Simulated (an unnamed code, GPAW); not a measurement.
# A 6-layer slab of Pt(111): converging a work function, part 2 of 3

Wanted: a convergence study on the slab a 6-layer slab of Pt(111).

GPAW 26.7.0 and the unnamed code; unnamed-code plane waves; slab in vacuum with a dipole correction, relaxation (the session's first sound run).

So far, upper work function (eV): step 2 (relaxing the atoms) 5.73.

## Step 3: The slab's potential

The work function is the vacuum plateau of the electrostatic potential less the Fermi level; a dipole layer lets the two faces have plateaus of their own.

This step: GPAW, PAW setups; slab in vacuum (GPAW 26.7.0).

Input file run.py:

```python
import json
import numpy as np
from ase import Atoms
from gpaw import GPAW, PW

slab = Atoms(
    ['Pt', 'Pt', 'Pt', 'Pt', 'Pt', 'Pt'],
    positions=[
        [1.38593, 0.80017, 9.00000],
        [2.77186, 1.60033, 11.26321],
        [0.00000, 0.00000, 13.52643],
        [1.38593, 0.80017, 15.84513],
        [2.77186, 1.60033, 18.16929],
        [0.00000, 0.00000, 20.51863]],
    cell=[[2.77186, 0.0, 0.0], [1.38593, 2.4005, 0.0], [0.0, 0.0, 29.31607]],
    pbc=[True, True, False])

slab.calc = GPAW(mode=PW(400), xc='PBE', kpts={'size': (13, 13, 1), 'gamma': True},
                 occupations={'name': 'fermi-dirac', 'width': 0.1}, nbands='140%',
                 convergence={'density': 1e-05}, maxiter=200,
                 poissonsolver={'dipolelayer': 'xy'},
                 symmetry={'tolerance': 1e-3}, txt='slab.txt')
result = {}
energy = slab.get_potential_energy()
fermi = slab.calc.get_fermi_level()
v = slab.calc.get_electrostatic_potential().mean((0, 1)) - fermi
n = slab.calc.get_pseudo_density().mean((0, 1))
L = slab.cell[2, 2]
z = np.arange(len(v)) * L / len(v)
low, high = slab.positions[:, 2].min(), slab.positions[:, 2].max()
below, above = np.interp([low - 6.8, high + 6.8], z, v)
slopes = [np.interp(x, z, np.gradient(v, z)) for x in (low - 6.8, high + 6.8)]
eps = np.array([[slab.calc.get_eigenvalues(k, s) for k in range(len(slab.calc.get_ibz_k_points()))]
                for s in range(slab.calc.get_number_of_spins())]) - fermi
top, bottom = eps[eps < 0].max(), eps[eps > 0].min()
dipole = slab.get_dipole_moment()[2]
print(f'energy {energy:.4f} eV, Fermi level {fermi:.4f} eV, dipole {dipole:.5f} e A')
print(f'potential 6.8 A off the faces, from the Fermi level: lower {below:.4f} eV, upper {above:.4f} eV')
print(f'slope of the potential there: lower {slopes[0]:.5f}, upper {slopes[1]:.5f} eV/A')
print(f'nearest levels on the mesh: {top:.4f} and {bottom:.4f} eV')
print('magnetic moment', round(slab.get_magnetic_moment(), 3))
result.update(energy=energy, fermi=fermi, dipole=dipole, below=below, above=above, slopes=slopes, edges=[top, bottom],
              z=z.tolist(), v=v.tolist(), n=n.tolist(), positions=slab.positions.tolist(),
              forces=slab.get_forces(apply_constraint=False).tolist(), moments=slab.get_magnetic_moments().tolist())
json.dump(result, open('result.json', 'w'))
```

Command:

```bash
$ OMP_NUM_THREADS=1 OPENBLAS_NUM_THREADS=1 python run.py
```

Output:

```text
energy -37.1913 eV, Fermi level 2.5385 eV, dipole -0.00183 e A
potential 6.8 A off the faces, from the Fermi level: lower 5.6472 eV, upper 5.6984 eV
slope of the potential there: lower 0.00021, upper -0.00004 eV/A
nearest levels on the mesh: -0.0041 and 0.0162 eV
magnetic moment 0.0
```

This step gave:

| Property | Result |
| --- | --- |
| dipole along the normal | -0.001831 e·Å |
| levels nearest the Fermi level on the mesh | -0.004099, 0.01621 eV from the Fermi level |
| upper work function | 5.698 eV |
| lower work function | 5.647 eV |

The electrostatic potential energy of an electron (without an applied field's), less the Fermi level, planar mean oscillates, so the rows of the table below give means over windows of 2.3 Å about each position, cut where the curve ends. Its maxima inside the range that stand out by 2 % of the span (Å: eV): 10.2: -0.304, 12.4: -0.537, 14.7: 5.6e-4, 17.0: 0.0487, 19.4: 0.551. Its minima: 9.0: -27.0, 11.3: -27.0, 13.5: -27.2, 15.8: -27.1, 18.2: -26.9, 20.5: -26.9.

Electrostatic potential energy of an electron (without an applied field's), less the Fermi level, planar mean against z; means over each step:

```tsv
z (Å)	electrostatic potential energy of an electron (without an applied field's), less the Fermi level, planar mean (eV)
1.15	5.65
3.45	5.65
5.75	5.62
8.05	-5.79
10.35	-12.2
12.65	-12.3
14.95	-11.6
17.25	-11.5
19.55	-11.0
21.85	-0.537
24.15	5.69
26.45	5.70
28.75	5.70
```

The pseudo valence density, planar mean oscillates, so the rows of the table below give means over windows of 2.3 Å about each position, cut where the curve ends. Its maxima inside the range that stand out by 2 % of the span (Å: e/Å³): 9.0: 2.40, 11.3: 2.40, 13.6: 2.34, 15.9: 2.36, 18.2: 2.39, 20.5: 2.39. Its minima: 10.1: 0.331, 12.4: 0.322, 14.7: 0.297, 17.0: 0.295, 19.3: 0.287.

Pseudo valence density, planar mean against z; means over each step:

z (Å), pseudo valence density, planar mean (e/Å³) and a bar:
```
     3.45       0.00 
     5.75       0.00 
     8.05       0.71 ####################
    10.35       1.08 ##############################
    12.65       1.07 ##############################
    14.95       1.03 #############################
    17.25       1.03 #############################
    19.55       1.00 ############################
    21.85       0.35 ##########
    24.15       0.00 
    26.45       0.00
```

Force by atom:

```tsv
atom	x (eV/Å)	y (eV/Å)	z (eV/Å)	size
Pt1	0.000	0.000	-0.535	0.535
Pt2	0.000	0.000	0.173	0.173
Pt3	0.000	0.000	0.369	0.369
Pt4	0.000	0.000	0.005	0.005
Pt5	0.000	0.000	0.005	0.005
Pt6	0.000	0.000	-0.016	0.016
```

The potential is flat to 2.1e-4 eV/Å where it is read, so the vacuum is wide enough. The geometry is the other program's minimum; here the largest force on a free atom is 0.016 eV/Å.

## Step 4: Cutoff 200

The cutoff limits how sharply the smooth valence waves can vary, which tells mostly near the atoms.

Changes to run.py since step 3:

```diff
@@ -17,3 +17,3 @@
 
-slab.calc = GPAW(mode=PW(400), xc='PBE', kpts={'size': (13, 13, 1), 'gamma': True},
+slab.calc = GPAW(mode=PW(200), xc='PBE', kpts={'size': (13, 13, 1), 'gamma': True},
                  occupations={'name': 'fermi-dirac', 'width': 0.1}, nbands='140%',
```

Output:

```text
energy -31.0192 eV, Fermi level 2.6023 eV, dipole -0.00190 e A
potential 6.8 A off the faces, from the Fermi level: lower 5.7015 eV, upper 5.7511 eV
slope of the potential there: lower -0.00066, upper 0.00042 eV/A
nearest levels on the mesh: -0.0018 and 0.0055 eV
magnetic moment 0.0
```

The run finished. A setting was moved off its sound value on purpose, so it serves as a test and not as the result.

The fault put into the input: a cutoff under that of the base run: the energy of the cell lies 6.2 eV from the base value (ecut = 200).

Side by side:

```tsv
quantity	this run	sound run	difference
upper work function (eV)	5.7511	5.6984	0.0527
lower work function (eV)	5.7015	5.6472	0.0543
```

One result that differs is the lower work function, 5.70 eV against 5.65 eV.

## Step 5: Cutoff 300

The cutoff limits how sharply the smooth valence waves can vary, which tells mostly near the atoms.

Changes to run.py since step 4:

```diff
@@ -17,3 +17,3 @@
 
-slab.calc = GPAW(mode=PW(200), xc='PBE', kpts={'size': (13, 13, 1), 'gamma': True},
+slab.calc = GPAW(mode=PW(300), xc='PBE', kpts={'size': (13, 13, 1), 'gamma': True},
                  occupations={'name': 'fermi-dirac', 'width': 0.1}, nbands='140%',
```

Output:

```text
energy -35.3862 eV, Fermi level 2.5439 eV, dipole -0.00197 e A
potential 6.8 A off the faces, from the Fermi level: lower 5.6686 eV, upper 5.7180 eV
slope of the potential there: lower -0.00098, upper 0.00038 eV/A
nearest levels on the mesh: -0.0055 and 0.0185 eV
magnetic moment 0.0
```

The run finished. A setting was moved off its sound value on purpose, so it serves as a test and not as the result.

The fault put into the input: a cutoff under that of the base run: the energy of the cell lies 1.8 eV from the base value (ecut = 300).

Side by side:

```tsv
quantity	this run	sound run	difference
upper work function (eV)	5.7180	5.6984	0.0197
lower work function (eV)	5.6686	5.6472	0.0215
```

## Step 6: Cutoff 700: ecut = 700

The cutoff limits how sharply the smooth valence waves can vary, which tells mostly near the atoms.

Changes to run.py since step 5:

```diff
@@ -17,3 +17,3 @@
 
-slab.calc = GPAW(mode=PW(300), xc='PBE', kpts={'size': (13, 13, 1), 'gamma': True},
+slab.calc = GPAW(mode=PW(700), xc='PBE', kpts={'size': (13, 13, 1), 'gamma': True},
                  occupations={'name': 'fermi-dirac', 'width': 0.1}, nbands='140%',
```

Output:

```text
energy -37.3970 eV, Fermi level 2.5364 eV, dipole -0.00178 e A
potential 6.8 A off the faces, from the Fermi level: lower 5.6476 eV, upper 5.6989 eV
slope of the potential there: lower -0.00004, upper 0.00000 eV/A
nearest levels on the mesh: -0.0042 and 0.0156 eV
magnetic moment 0.0
```

Numbers from this step:

| Quantity | Value |
| --- | --- |
| dipole along the normal | -0.001779 e·Å |
| levels nearest the Fermi level on the mesh | -0.004161, 0.01563 eV from the Fermi level |
| upper work function | 5.699 eV |
| lower work function | 5.648 eV |

The electrostatic potential energy of an electron (without an applied field's), less the Fermi level, planar mean oscillates, so the rows of the table below give means over windows of 2.32 Å about each position, cut where the curve ends. Its maxima inside the range that stand out by 2 % of the span (Å: eV): 10.1: -0.285, 12.4: -0.496, 14.7: 0.00328, 17.0: 0.107, 19.4: 0.540. Its minima: 9.0: -26.8, 11.2: -27.1, 13.5: -27.2, 15.9: -27.1, 18.2: -27.1, 20.5: -26.9.

Table of electrostatic potential energy of an electron (without an applied field's), less the Fermi level, planar mean by z; means over each step:

```tsv
z (Å)	electrostatic potential energy of an electron (without an applied field's), less the Fermi level, planar mean (eV)
1.16	5.65
3.48	5.65
5.80	5.61
8.12	-6.66
10.44	-12.2
12.76	-12.2
15.08	-11.7
17.40	-11.6
19.72	-11.1
22.04	1.59
24.36	5.69
26.68	5.70
29.00	5.70
```

The pseudo valence density, planar mean oscillates, so the rows of the table below give means over windows of 2.28 Å about each position, cut where the curve ends. Its maxima inside the range that stand out by 2 % of the span (Å: e/Å³): 9.0: 2.38, 11.2: 2.41, 13.5: 2.42, 15.8: 2.39, 18.2: 2.36, 20.5: 2.39. Its minima: 10.1: 0.323, 12.4: 0.320, 14.7: 0.298, 16.9: 0.298, 19.4: 0.285.

The pseudo valence density, planar mean by z; means over each step:

```tsv
z (Å)	pseudo valence density, planar mean (e/Å³)
3.42	0
5.70	0.00117
7.98	0.648
10.26	1.07
12.54	1.07
14.82	1.02
17.10	1.01
19.38	0.982
21.66	0.526
23.94	8.1e-4
26.22	0
```

Force by atom:

```tsv
atom	x (eV/Å)	y (eV/Å)	z (eV/Å)	size
Pt1	0.000	0.000	-0.534	0.534
Pt2	0.000	0.000	0.172	0.172
Pt3	0.000	0.000	0.368	0.368
Pt4	0.000	0.000	0.005	0.005
Pt5	0.000	0.000	0.006	0.006
Pt6	0.000	0.000	-0.019	0.019
```

The upper face's work function is 5.699 eV, against 5.698 eV in the first plane-wave PBE run at this geometry.

## Step 7: K mesh 4×4

The mesh in the plane samples the bands: a metal's Fermi level needs it dense, and band edges must lie on it.

Changes to run.py since step 6:

```diff
@@ -17,3 +17,3 @@
 
-slab.calc = GPAW(mode=PW(700), xc='PBE', kpts={'size': (13, 13, 1), 'gamma': True},
+slab.calc = GPAW(mode=PW(400), xc='PBE', kpts={'size': (4, 4, 1), 'gamma': True},
                  occupations={'name': 'fermi-dirac', 'width': 0.1}, nbands='140%',
```

Output:

```text
energy -37.8341 eV, Fermi level 2.6656 eV, dipole -0.00234 e A
potential 6.8 A off the faces, from the Fermi level: lower 5.5716 eV, upper 5.6370 eV
slope of the potential there: lower -0.00012, upper 0.00001 eV/A
nearest levels on the mesh: -0.0088 and 0.0295 eV
magnetic moment 0.0
```

The run finished with changed settings (kpts = [4, 4]); it serves as a test.

Side by side:

```tsv
quantity	this run	sound run	difference
upper work function (eV)	5.6370	5.6984	-0.0614
lower work function (eV)	5.5716	5.6472	-0.0756
```

One result that differs is the lower work function, 5.57 eV against 5.65 eV.

## Step 8: K mesh 8×8

The mesh in the plane samples the bands: a metal's Fermi level needs it dense, and band edges must lie on it.

Changes to run.py since step 7:

```diff
@@ -17,3 +17,3 @@
 
-slab.calc = GPAW(mode=PW(400), xc='PBE', kpts={'size': (4, 4, 1), 'gamma': True},
+slab.calc = GPAW(mode=PW(400), xc='PBE', kpts={'size': (8, 8, 1), 'gamma': True},
                  occupations={'name': 'fermi-dirac', 'width': 0.1}, nbands='140%',
```

Output:

```text
energy -37.0913 eV, Fermi level 2.5559 eV, dipole -0.00188 e A
potential 6.8 A off the faces, from the Fermi level: lower 5.5971 eV, upper 5.6501 eV
slope of the potential there: lower -0.00011, upper 0.00001 eV/A
nearest levels on the mesh: -0.0175 and 0.0050 eV
magnetic moment 0.0
```

The run finished with changed settings (kpts = [8, 8]); it serves as a test.

Side by side:

```tsv
quantity	this run	sound run	difference
upper work function (eV)	5.6501	5.6984	-0.0483
lower work function (eV)	5.5971	5.6472	-0.0500
```

One result that differs is the lower work function, 5.60 eV against 5.65 eV.

## Step 9: K mesh 20×20: kpts = [20, 20]

The mesh in the plane samples the bands: a metal's Fermi level needs it dense, and band edges must lie on it.

Changes to run.py since step 8:

```diff
@@ -17,3 +17,3 @@
 
-slab.calc = GPAW(mode=PW(400), xc='PBE', kpts={'size': (8, 8, 1), 'gamma': True},
+slab.calc = GPAW(mode=PW(400), xc='PBE', kpts={'size': (20, 20, 1), 'gamma': True},
                  occupations={'name': 'fermi-dirac', 'width': 0.1}, nbands='140%',
```

Output:

```text
energy -37.2232 eV, Fermi level 2.5307 eV, dipole -0.00185 e A
potential 6.8 A off the faces, from the Fermi level: lower 5.6559 eV, upper 5.7080 eV
slope of the potential there: lower -0.00015, upper 0.00015 eV/A
nearest levels on the mesh: -0.0016 and 0.0106 eV
magnetic moment 0.0
```

This step gave:

- dipole along the normal: -0.001849 e·Å
- levels nearest the Fermi level on the mesh: -0.001622, 0.01059 eV from the Fermi level
- upper work function: 5.708 eV
- lower work function: 5.656 eV

The upper face's work function is 5.708 eV, against 5.698 eV in the first plane-wave PBE run at this geometry.

## Step 10: Scheme Methfessel-Paxton of order 0 (Gaussian), smearing 0.1

Smearing changes the occupations near the Fermi level, and with them the level itself. Smearing helps the SCF of a metal converge, but it blurs occupations at band edges near the Fermi level.

Changes to run.py since step 9:

```diff
@@ -17,4 +17,4 @@
 
-slab.calc = GPAW(mode=PW(400), xc='PBE', kpts={'size': (20, 20, 1), 'gamma': True},
-                 occupations={'name': 'fermi-dirac', 'width': 0.1}, nbands='140%',
+slab.calc = GPAW(mode=PW(400), xc='PBE', kpts={'size': (13, 13, 1), 'gamma': True},
+                 occupations={'name': 'methfessel-paxton', 'width': 0.1}, nbands='140%',
                  convergence={'density': 1e-05}, maxiter=200,
```

Output:

```text
energy -37.1751 eV, Fermi level 2.5231 eV, dipole -0.00175 e A
potential 6.8 A off the faces, from the Fermi level: lower 5.6676 eV, upper 5.7171 eV
slope of the potential there: lower -0.00009, upper 0.00000 eV/A
nearest levels on the mesh: -0.0007 and 0.0058 eV
magnetic moment 0.0
```

This step gave:

```
dipole along the normal                    : -0.001751 e·Å
levels nearest the Fermi level on the mesh : -6.85e-4, 0.005808 eV from the Fermi level
upper work function                        : 5.717 eV
lower work function                        : 5.668 eV
```

The electrostatic potential energy of an electron (without an applied field's), less the Fermi level, planar mean oscillates, so the rows of the table below give means over windows of 2.3 Å about each position, cut where the curve ends. Its maxima inside the range that stand out by 2 % of the span (Å: eV): 10.2: -0.289, 12.4: -0.525, 14.7: 0.0238, 17.0: 0.0616, 19.4: 0.570. Its minima: 9.0: -27.0, 11.3: -27.0, 13.5: -27.2, 15.8: -27.1, 18.2: -26.9, 20.5: -26.9.

The electrostatic potential energy of an electron (without an applied field's), less the Fermi level, planar mean by z; means over each step:

```tsv
z (Å)	electrostatic potential energy of an electron (without an applied field's), less the Fermi level, planar mean (eV)
1.15	5.67
3.45	5.67
5.75	5.64
8.05	-5.78
10.35	-12.2
12.65	-12.3
14.95	-11.6
17.25	-11.5
19.55	-11.0
21.85	-0.519
24.15	5.71
26.45	5.72
28.75	5.72
```

The upper face's work function is 5.717 eV, against 5.698 eV in the first plane-wave PBE run at this geometry.

## Step 11: The ladder

The series side by side:

```tsv
no.	run	upper work function (eV)	lower work function (eV)
1	pw	5.698	5.647
2	cutoff 700	5.699	5.648
3	k mesh 20×20	5.708	5.656
4	scheme Methfessel-Paxton of order 0 (Gaussian), smearing 0.1	5.717	5.668
```

(Part 2 of 3 ends here.)

[Logs are printed without paths, hosts, clocks, repeated set-up lines and the standing remarks that a program may print on its own settings, such as how far it seeks lower states.]

[Hosts, paths, dates, database ids (printed as entryN), source tags and the programs' standing remarks are cut or masked in the printed files.]
